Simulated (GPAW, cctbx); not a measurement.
# By hand: from a DFT structure factor to an extinction distance in HgF2

HgF2, Fm-3m (no. 225), a = 5.6385 Å, b = 5.6385 Å, c = 5.6385 Å, α = 90.00°, β = 90.00°, γ = 90.00°.

```
atom  mult.    x    y    z
 Hg1      4    0    0    0
  F1      8  1/4  3/4  3/4
```

The structure was built from the fluorite structure type, with a starting volume within about 10 % of a database entry's, and then relaxed; it need not be the stable form.

A DFT run (GPAW, PBE, 550 eV, 6×6×6 k-points, Fermi–Dirac width 0.05 eV) gives the static X-ray structure factor of 020 as 221.302 e for the conventional cell; superposed free atoms give 223.252 e. **Problem.** Find the Fourier component V of the crystal potential and the two-beam extinction distance at 200 kV in both cases.

## 1. Geometry

The cell volume is Ω = 179.27 Å³ and d(020) = 2.8192 Å, so g = 1/d = 0.3547 Å⁻¹.

## 2. The nuclei

Electrons feel nuclei as well as electrons, so the nuclear charges are summed with the same phases.

Phase sums Σ exp(2πi h·x), turned so that the total is real and positive: Hg +4.000, F -8.000. Then F_Z = 80 × (+4.000) + 9 × (-8.000) = 248.00 e. The electron term has the same sign for this reflection.

## 3. Mott–Bethe

Poisson's equation, term by term, gives V = (e/4πε₀)(F_Z − F)/(πΩg²), with e/4πε₀ = 14.3996 V Å.

The prefactor is 14.3996 × 2.8192²/(π × 179.27) = 0.20321 V per electron. Free atoms: (248.00 − 223.252) × 0.20321 = 5.029 V. Crystal: (248.00 − 221.302) × 0.20321 = 5.425 V. F changes by -0.87 % and V by +7.9 %: the same 1.95 e is measured against F_Z − F = 24.7 e in place of F = 223.3 e.

## 4. Extinction distance

In the two-beam case ξ = 1/(λU) with U = 2γm₀eV/h², that is ξ = 150.41 V Å²/(γλV).

At 200 kV, λ = 0.02508 Å and γ = 1.3914. Free atoms: ξ = 857 Å. Crystal: ξ = 794 Å. The thickness fringes go as sin²(πt/ξ), so the two patterns slip by a quarter of a period when t|1/ξ₁ − 1/ξ₀| = 1/4, at t ≈ 272 nm. Thermal motion, absorption and many-beam coupling, left out here, change a real pattern.

## 5. Answer

V(020) is 5.43 V against 5.03 V, and ξ is 794 against 857 Å. Limits: static atoms, two beams; the cell was relaxed below the cutoff at which stress converges for N, O or F.

What the underlying runs cost (HgF2), all on 1 thread of Intel Xeon at 2.80GHz (Skylake/Cascade Lake), shared host:

| program | run | level | atoms | k-mesh | cutoff | wall time |
| --- | --- | --- | --- | --- | --- | --- |
| GPAW | relaxation | PBE | 3 | 4×4×4 | 670 eV | 48 s |
| GPAW | SCF and density | PBE | 3 | 6×6×6 | 550 eV | 32 s |
| cctbx | structure factors | – | – | – | – | 0.85 s |

Each time is that of one step. Some steps read the files of earlier runs, which need not all be listed here.

[Outputs are excerpts: Python notices, other lines and further rows are left out; steps that failed or that the build refused (PBEsol, TPSS) are not shown.]

[Logs are printed without paths, hosts, clocks, repeated set-up lines and the standing remarks that a program may print on its own settings, such as how far it seeks lower states.]
